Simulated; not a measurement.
# H on Cu(111): change of the work function, part 2 of 4

Aim: the work function of Cu(111) at several coverages of H (fcc site), and the dipole that each adsorbate carries.

Plane-wave DFT, PBE, built-in PAW.

So far, work function, upper face (eV): step 2 (the clean slab) 4.79.

## (3) Adsorbate added, k-mesh 4×4×1, coverage 0.111 ML

System of this step: Cu36H (H/Cu(111)). The cell holds 37 atoms: 36 Cu and 1 H. Cell: a = 7.658 Å, b = 7.658 Å, c = 25.057 Å, α = 90.0°, β = 90.0°, γ = 60.0°. Vacuum lies along c.

The clean slab as it ended is repeated in the plane and the adsorbate is set on one face; the cell's size fixes the coverage, and the k-mesh shrinks with it to keep the sampling density about even. Adsorbate and upper layers relax, since the dipole depends on the height.

input.yaml reads:

```yaml
crystal:
  lattice:
    - [7.6579664403, 1.0e-10, 0.0]
    - [3.8289832201, 6.6319934787, 0.0]
    - [0.0, 0.0, 25.0568728907]
  atoms:
    - { symbol: Cu, position: [0.0, 0.0, 0.3591828892] }
    - { symbol: Cu, position: [0.1111111111, 0.1111111111, 0.4423630403] }
    - { symbol: Cu, position: [0.2222222222, 0.2222222222, 0.5255431914] }
    - { symbol: Cu, position: [0.0, 0.0, 0.6087233424] }
    - { symbol: Cu, position: [0.0, 0.3333333333, 0.3591828892] }
    - { symbol: Cu, position: [0.1111111111, 0.4444444444, 0.4423630403] }
    - { symbol: Cu, position: [0.2222222222, 0.5555555556, 0.5255431914] }
    - { symbol: Cu, position: [0.0, 0.3333333333, 0.6087233424] }
    - { symbol: Cu, position: [0.0, 0.6666666667, 0.3591828892] }
    - { symbol: Cu, position: [0.1111111111, 0.7777777778, 0.4423630403] }
    - { symbol: Cu, position: [0.2222222222, 0.8888888889, 0.5255431914] }
    - { symbol: Cu, position: [0.0, 0.6666666667, 0.6087233424] }
    - { symbol: Cu, position: [0.3333333333, 0.0, 0.3591828892] }
    - { symbol: Cu, position: [0.4444444444, 0.1111111111, 0.4423630403] }
    - { symbol: Cu, position: [0.5555555556, 0.2222222222, 0.5255431914] }
    - { symbol: Cu, position: [0.3333333333, 0.0, 0.6087233424] }
    - { symbol: Cu, position: [0.3333333333, 0.3333333333, 0.3591828892] }
    - { symbol: Cu, position: [0.4444444444, 0.4444444444, 0.4423630403] }
    - { symbol: Cu, position: [0.5555555556, 0.5555555556, 0.5255431914] }
    - { symbol: Cu, position: [0.3333333333, 0.3333333333, 0.6087233424] }
    - { symbol: Cu, position: [0.3333333333, 0.6666666667, 0.3591828892] }
    - { symbol: Cu, position: [0.4444444444, 0.7777777778, 0.4423630403] }
    - { symbol: Cu, position: [0.5555555556, 0.8888888889, 0.5255431914] }
    - { symbol: Cu, position: [0.3333333333, 0.6666666667, 0.6087233424] }
    - { symbol: Cu, position: [0.6666666667, 0.0, 0.3591828892] }
    - { symbol: Cu, position: [0.7777777778, 0.1111111111, 0.4423630403] }
    - { symbol: Cu, position: [0.8888888889, 0.2222222222, 0.5255431914] }
    - { symbol: Cu, position: [0.6666666667, 0.0, 0.6087233424] }
    - { symbol: Cu, position: [0.6666666667, 0.3333333333, 0.3591828892] }
    - { symbol: Cu, position: [0.7777777778, 0.4444444444, 0.4423630403] }
    - { symbol: Cu, position: [0.8888888889, 0.5555555556, 0.5255431914] }
    - { symbol: Cu, position: [0.6666666667, 0.3333333333, 0.6087233424] }
    - { symbol: Cu, position: [0.6666666667, 0.6666666667, 0.3591828892] }
    - { symbol: Cu, position: [0.7777777778, 0.7777777778, 0.4423630403] }
    - { symbol: Cu, position: [0.8888888889, 0.8888888889, 0.5255431914] }
    - { symbol: Cu, position: [0.6666666667, 0.6666666667, 0.6087233424] }
    - { symbol: H, position: [0.1111111111, 0.1111111111, 0.6408171108] }
kpoints:
  mp_grid: { grid: [4, 4, 1] }
hamiltonian:
  xc: pbe
scf:
  occupations: { method: fermi_dirac, width: 0.1 }
  convergence: { dr2_threshold: 1.0e-08 }
efield:
  axis: 3
  dipole_correction: true
  ramp_position: 0.97
  ramp_width: 0.06
relax:
  f_tol: 0.02
  max_steps: 60
  constraints:
    - { sites: [0, 1, 4, 5, 8, 9, 12, 13, 16, 17, 20, 21, 24, 25, 28, 29, 32, 33] }
output:
  write_potential: true
  write_density: true
  volumetric_format: npy
```

The run is started by

```sh
$ dft run input.yaml --threads 4 --pin off --max-ram 16384MiB --backend cpu --events-out ev --progress --plain --runs-dir out
```

Numbers of over 12 decimals in the logs are rounded to 6 here.

The program printed:

```text
[...]
Crystal: 37 atoms, lattice volume = 1272.578 Å³
Basis set: ecut = 420 eV, 24857 PW (Γ), exchange–correlation on 108×108×360 points (8 copies of the dense FFT grid, shifted against one another)
Bands: 411, of which v1, the nominal top of the filled ones, is band 343 counted from 1 (342 counted from 0)
Symmetry: 6 space group operations
[...]
k-points: 4 of 16 (time reversal used)
[...]
SCF iter   1: F=—  HF=-238514.027372 eV  |F-HF|=—  |Δ(HF+E_count)|=         —  Δρ=1.50e-3  dr2=9.17e-2  ethr=1.77e-3  p=0.027 e·Å  D=3.90e-3 V/Å  ΔV_dip=-0.10 eV  dr2_dipole=6.25e-3  V_vac-E_F(+/−)=4.62/4.72 eV  ⟨swp⟩=6.2  Hψ=6582  notcnv=0  defer=157
[...]
SCF iter  12: F=-238514.074294 eV  HF=-238514.074294 eV  |F-HF|=8.84e-8  |Δ(HF+E_count)|=   7.77e-9  Δρ=8.50e-7  dr2=9.54e-9  ethr=1.46e-12  p=0.006 e·Å  D=8.03e-4 V/Å  ΔV_dip=-0.02 eV  dr2_dipole=1.74e-10  V_vac-E_F(+/−)=4.76/4.78 eV  ⟨swp⟩=9.0  Hψ=10501  notcnv=0
SCF 1 converged in 12 iterations: F = -238514.074294 eV  dr2 = 9.54e-9
[...]
relax step   1: F+E_penalty+E_count = -238514.07429408 eV  Δ(F+E_penalty+E_count) = +0.000e0 eV  max|allowed force component| = 5.243e-1 eV/Å  Δτ_max = 0.0000 Å  (12 SCF iters, accepted)
[...]
iter 1 solved again at ethr=1.09e-6 eV; its pass at ethr=3.10e-3 eV (dr2=7.46e-3 eV) is discarded
[...]
SCF iter  10: F=-238514.110129 eV  HF=-238514.110128 eV  |F-HF|=1.42e-7  |Δ(HF+E_count)|=   1.16e-7  Δρ=9.95e-7  dr2=7.15e-9  ethr=1.46e-12  p=0.005 e·Å  D=6.75e-4 V/Å  ΔV_dip=-0.02 eV  dr2_dipole=1.91e-10  V_vac-E_F(+/−)=4.77/4.78 eV  ⟨swp⟩=9.8  Hψ=11447  notcnv=0
SCF 2 converged in 10 iterations: F = -238514.110129 eV  dr2 = 7.15e-9
relax step   2: F+E_penalty+E_count = -238514.11012857 eV  Δ(F+E_penalty+E_count) = -3.583e-2 eV  max|allowed force component| = 2.936e-1 eV/Å  Δτ_max = 0.0668 Å  (10 SCF iters, accepted)
SCF iter   1: F=—  HF=-238514.139038 eV  |F-HF|=—  |Δ(HF+E_count)|=         —  Δρ=1.83e-3  dr2=2.39e-2  ethr=3.17e-5  p=0.005 e·Å  D=6.76e-4 V/Å  ΔV_dip=-0.02 eV  dr2_dipole=4.05e-5  V_vac-E_F(+/−)=4.77/4.79 eV  ⟨swp⟩=6.2  Hψ=4034  notcnv=0  defer=189
[...]
SCF iter  11: F=-238514.130698 eV  HF=-238514.130698 eV  |F-HF|=1.30e-7  |Δ(HF+E_count)|=   2.07e-7  Δρ=1.00e-6  dr2=9.39e-9  ethr=1.46e-12  p=0.003 e·Å  D=4.97e-4 V/Å  ΔV_dip=-0.01 eV  dr2_dipole=7.66e-10  V_vac-E_F(+/−)=4.78/4.79 eV  ⟨swp⟩=7.2  Hψ=11177  notcnv=0
SCF 3 converged in 11 iterations: F = -238514.130698 eV  dr2 = 9.39e-9
relax step   3: F+E_penalty+E_count = -238514.13069841 eV  Δ(F+E_penalty+E_count) = -2.057e-2 eV  max|allowed force component| = 2.964e-2 eV/Å  Δτ_max = 0.1077 Å  (11 SCF iters, accepted)
SCF iter   1: F=—  HF=-238514.131548 eV  |F-HF|=—  |Δ(HF+E_count)|=         —  Δρ=3.06e-4  dr2=5.79e-4  ethr=4.68e-7  p=0.003 e·Å  D=4.97e-4 V/Å  ΔV_dip=-0.01 eV  dr2_dipole=2.36e-7  V_vac-E_F(+/−)=4.78/4.79 eV  ⟨swp⟩=4.8  Hψ=4261  notcnv=0  defer=189
[...]
SCF iter   9: F=-238514.130918 eV  HF=-238514.130918 eV  |F-HF|=3.17e-9  |Δ(HF+E_count)|=   5.41e-8  Δρ=3.37e-7  dr2=1.20e-9  ethr=1.46e-12  p=0.004 e·Å  D=5.02e-4 V/Å  ΔV_dip=-0.01 eV  dr2_dipole=1.71e-11  V_vac-E_F(+/−)=4.78/4.79 eV  ⟨swp⟩=8.8  Hψ=10303  notcnv=0
SCF 4 converged in 9 iterations: F = -238514.130918 eV  dr2 = 1.20e-9
relax step   4: F+E_penalty+E_count = -238514.13091759 eV  Δ(F+E_penalty+E_count) = -2.192e-4 eV  max|allowed force component| = 8.141e-3 eV/Å  Δτ_max = 0.0067 Å  (9 SCF iters, accepted)
NSCF: frozen V_eff on 4 k-points
[...]
WARN: The output density's exchange-correlation potential varies sharply where the density is thin. Do not read a vacuum level from v_tot or v_xc, or from such a field of the output density. On a cell that repeats whose density bears no net charge and no dipole along the vacuum's axis use v_es (v_loc + v_h of the components); under efield.dipole_correction with no amplitude use v_es + v_field, which holds any externa [...]
SCF converged after 9 iterations
Free energy (F): -238514.130918 eV
[...]
Internal energy: -238513.742276 eV  (E = F + TS)
E sigma→0 (E₀):  -238513.936597 eV
Entropy (-TS):   -0.388641 eV (-10.504 meV/atom)
Fermi energy:    2.481499 eV
Dipole field:    D = 0.000500 V/Å  (p = 0.003515 e·Å, saw-weighted, corrected)
Work function:   Φ+ = 4.7762 eV   Φ− = 4.7887 eV
[...]
--- Forces (eV/Å), atoms counted from 1 ---
  atom   1  Cu    -0.00630826    -0.00364208    -0.00039973
  atom   2  Cu    -0.00000000     0.00000000    -0.00365800
  atom   3  Cu     0.00006756     0.00003901     0.00162063
  atom   4  Cu     0.00253138     0.00146150    -0.00772570
  atom   5  Cu    -0.00000000     0.00728415    -0.00039973
  atom   6  Cu    -0.00067669     0.02518928    -0.03001099
  atom   7  Cu     0.00125768    -0.00072612    -0.00036049
  atom   8  Cu     0.00000000    -0.00292299    -0.00772570
  atom   9  Cu    -0.00338051     0.00195174     0.00288826
  atom  10  Cu    -0.02215291    -0.01200861    -0.03001099
  atom  11  Cu     0.00000000    -0.00007801     0.00162063
  atom  12  Cu     0.00045718    -0.00026395     0.00089180
  atom  13  Cu     0.00630826    -0.00364208    -0.00039973
  atom  14  Cu     0.02147621    -0.01318067    -0.03001099
  atom  15  Cu    -0.00000000     0.00145224    -0.00036049
  atom  16  Cu    -0.00253138     0.00146150    -0.00772570
  atom  17  Cu    -0.00547103    -0.00315870     0.01378744
  atom  18  Cu    -0.00000000     0.00000000    -0.01094849
  atom  19  Cu    -0.00125768    -0.00072612    -0.00036049
  atom  20  Cu    -0.00062201    -0.00035912     0.00218163
  atom  21  Cu    -0.00000000     0.00631740     0.01378744
  atom  22  Cu     0.02215291    -0.01200861    -0.03001099
  atom  23  Cu     0.00111733    -0.00064509    -0.00126238
  atom  24  Cu    -0.00000000     0.00071823     0.00218163
  atom  25  Cu     0.00000000    -0.00390348     0.00288826
  atom  26  Cu    -0.02147621    -0.01318067    -0.03001099
  atom  27  Cu    -0.00006756     0.00003901     0.00162063
  atom  28  Cu    -0.00000000     0.00052791     0.00089180
  atom  29  Cu     0.00547103    -0.00315870     0.01378744
  atom  30  Cu     0.00067669     0.02518928    -0.03001099
  atom  31  Cu    -0.00000000     0.00129019    -0.00126238
  atom  32  Cu     0.00062201    -0.00035912     0.00218163
  atom  33  Cu     0.00338051     0.00195174     0.00288826
  atom  34  Cu     0.00000000    -0.00000000     0.15168113
  atom  35  Cu    -0.00111733    -0.00064509    -0.00126238
  atom  36  Cu    -0.00045718    -0.00026395     0.00089180
  atom  37  H      0.00000000    -0.00000000     0.00814107
  max |Σ_I F_I| component: 1.41e-5 eV/Å
--- Band table (eV) ---
  k-point 0: bands = [... 339 lower, 1.0861, 1.7066, 2.0568, 2.0568, 2.0928, 2.0928, 2.1028, 2.1807, ... 64 higher]
  k-point 1: bands = [... 339 lower, 1.6046, 1.7793, 1.8310, 1.8342, 2.4893, 2.8299, 2.8808, 3.1295, ... 64 higher]
  k-point 2: bands = [... 339 lower, 2.3414, 2.3438, 2.3583, 2.3899, 2.7661, 2.9191, 2.9296, 2.9432, ... 64 higher]
  k-point 3: bands = [... 339 lower, 2.2999, 2.3514, 2.5061, 2.8174, 2.8744, 2.9497, 2.9695, 2.9734, ... 64 higher]
--- Relaxed structure (4 steps of the walk, 4 accepted, 0 SCFs on fresh bases) ---
  F+E_penalty+E_count = -238514.13091759 eV   max|allowed force component| = 8.141e-3 eV/Å
  atoms:
    - { symbol: Cu, position: [1.1111113280699722e-11, 1.111111328069972e-11, 0.3591828892] }
    - { symbol: Cu, position: [0.111111, 0.111111, 0.442363] }
    - { symbol: Cu, position: [0.222189, 0.222189, 0.525102] }
    - { symbol: Cu, position: [7.535352906732227e-5, 7.535352906732182e-5, 0.610435] }
    - { symbol: Cu, position: [1.1111167541599798e-11, 0.333333, 0.3591828892] }
    - { symbol: Cu, position: [0.111111, 0.444444, 0.442363] }
    - { symbol: Cu, position: [0.221577, 0.555878, 0.525158] }
    - { symbol: Cu, position: [7.535352906737347e-5, 0.333183, 0.610435] }
    - { symbol: Cu, position: [-2.2222168549745902e-11, 0.666667, 0.3591828892] }
    - { symbol: Cu, position: [0.111111, 0.777778, 0.442363] }
    - { symbol: Cu, position: [0.222189, 0.888956, 0.525102] }
    - { symbol: Cu, position: [-0.000217864, 0.666776, 0.608015] }
    - { symbol: Cu, position: [0.333333, 1.111111328069972e-11, 0.3591828892] }
    - { symbol: Cu, position: [0.444444, 0.111111, 0.442363] }
    - { symbol: Cu, position: [0.555878, 0.221577, 0.525158] }
    - { symbol: Cu, position: [0.333183, 7.535352906732177e-5, 0.610435] }
    - { symbol: Cu, position: [0.333333, 0.333333, 0.3591828892] }
    - { symbol: Cu, position: [0.444444, 0.444444, 0.442363] }
    - { symbol: Cu, position: [0.555878, 0.555878, 0.525158] }
    - { symbol: Cu, position: [0.334438, 0.334438, 0.607757] }
    - { symbol: Cu, position: [0.333333, 0.666667, 0.3591828892] }
    - { symbol: Cu, position: [0.444444, 0.777778, 0.442363] }
    - { symbol: Cu, position: [0.552918, 0.890208, 0.525928] }
    - { symbol: Cu, position: [0.334438, 0.664458, 0.607757] }
    - { symbol: Cu, position: [0.666667, -2.22222043069289e-11, 0.3591828892] }
    - { symbol: Cu, position: [0.777778, 0.111111, 0.442363] }
    - { symbol: Cu, position: [0.888956, 0.222189, 0.525102] }
    - { symbol: Cu, position: [0.666776, -0.000217864, 0.608015] }
    - { symbol: Cu, position: [0.666667, 0.333333, 0.3591828892] }
    - { symbol: Cu, position: [0.777778, 0.444444, 0.442363] }
    - { symbol: Cu, position: [0.890208, 0.552918, 0.525928] }
    - { symbol: Cu, position: [0.664458, 0.334438, 0.607757] }
    - { symbol: Cu, position: [0.666667, 0.666667, 0.3591828892] }
    - { symbol: Cu, position: [0.777778, 0.777778, 0.442363] }
    - { symbol: Cu, position: [0.890208, 0.890208, 0.525928] }
    - { symbol: Cu, position: [0.666776, 0.666776, 0.608015] }
    - { symbol: H, position: [0.111111, 0.111111, 0.647511] }
```

The job ended after 7.5 min (4 threads of Arm Neoverse V2, shared host; peak memory 9.1 GiB).

The steps of the relaxation:

```csv
step,energy less that of the first step (eV),largest force component (eV/Å)
1,0.0000,0.5243
2,-0.0358,0.2936
3,-0.0564,0.0296
4,-0.0566,0.0081
```

Forces are held to the 6 operations that the run works with; a distortion that breaks them can't arise in this run.

The atoms that moved most (Å):

```csv
atom,dx,dy,dz,length
H37,0.000,0.000,0.168,0.168
Cu16,-0.001,0.000,0.043,0.043
Cu8,0.000,-0.001,0.043,0.043
Cu4,0.001,0.000,0.043,0.043
Cu24,0.000,-0.015,-0.024,0.028
Cu20,0.013,0.007,-0.024,0.028
Cu32,-0.013,0.007,-0.024,0.028
Cu31,0.000,-0.017,0.010,0.020
```

Final coordinates:

```xyz
37
Lattice="7.6580 0.0000 0.0000 3.8290 6.6320 0.0000 0.0000 0.0000 25.0569" Properties=species:S:1:pos:R:3
Cu    0.0000    0.0000    9.0000
Cu    1.2763    0.7369   11.0842
Cu    2.5523    1.4736   13.1574
Cu    0.0009    0.0005   15.2956
Cu    1.2763    2.2107    9.0000
Cu    2.5527    2.9476   11.0842
Cu    3.8253    3.6866   13.1588
Cu    1.2763    2.2097   15.2956
Cu    2.5527    4.4213    9.0000
Cu    3.8290    5.1582   11.0842
Cu    5.1053    5.8956   13.1574
Cu    2.5514    4.4221   15.2350
Cu    2.5527    0.0000    9.0000
Cu    3.8290    0.7369   11.0842
Cu    5.1053    1.4695   13.1588
Cu    2.5518    0.0005   15.2956
Cu    3.8290    2.2107    9.0000
Cu    5.1053    2.9476   11.0842
Cu    6.3853    3.6866   13.1588
Cu    3.8417    2.2180   15.2285
Cu    5.1053    4.4213    9.0000
Cu    6.3816    5.1582   11.0842
Cu    7.6428    5.9039   13.1781
Cu    5.1053    4.4067   15.2285
Cu    5.1053    0.0000    9.0000
Cu    6.3816    0.7369   11.0842
Cu    7.6584    1.4736   13.1574
Cu    5.1053   -0.0014   15.2350
Cu    6.3816    2.2107    9.0000
Cu    7.6580    2.9476   11.0842
Cu    8.9343    3.6669   13.1781
Cu    6.3690    2.2180   15.2285
Cu    7.6580    4.4213    9.0000
Cu    8.9343    5.1582   11.0842
Cu   10.2258    5.9039   13.1781
Cu    7.6592    4.4221   15.2350
H     1.2763    0.7369   16.2246
```

Numbers from this step:

```yaml
energy_at_zero_smearing: -238513.9366 eV
work_function_upper_face: 4.776 eV
dipole_along_the_normal: 0.003515 e·Å
```

Running mean over 2.084 Å of the planar mean; the ramp of the sawtooth is left out. Electron's electrostatic potential energy less the Fermi level against z:

```csv
z (Å),electron's electrostatic potential energy less the Fermi level (eV)
3.5,4.79
4.0,4.79
4.5,4.79
5.0,4.78
5.5,4.77
6.0,4.74
6.5,4.60
7.0,4.10
7.5,2.02
8.0,-2.75
8.5,-7.13
9.0,-8.55
9.5,-8.75
10.0,-8.79
10.5,-8.82
11.0,-8.84
11.5,-8.84
12.0,-8.84
12.5,-8.83
13.0,-8.82
13.5,-8.81
14.0,-8.76
14.5,-8.74
15.0,-8.74
15.5,-8.31
16.0,-5.45
16.5,-0.400
17.0,3.25
17.5,4.37
18.0,4.67
18.5,4.75
19.0,4.77
19.5,4.77
20.0,4.78
20.5,4.78
21.0,4.78
21.5,4.78
```

The relaxation took 4 steps and lowered the energy by 0.057 eV; the largest force on the free atoms ends at 0.0081 eV/Å.

The covered face has 4.78 eV, -0.01 eV against the clean one; the bare back face has moved by +0.00 eV, a measure of how thin the slab is.

[end of part 2 of 4]

[Logs are printed without paths, hosts, clocks, repeated set-up lines and the standing remarks that a program may print on its own settings, such as how far it seeks lower states.]

[Hosts, paths, dates, database ids (printed as entryN), source tags and the programs' standing remarks are cut or masked in the printed files.]

[Maps of the electrostatic potential energy from the program leave out the sawtooth potential of an applied field or a dipole correction, so their vacuum need not be flat; planar profiles and work functions include it.]
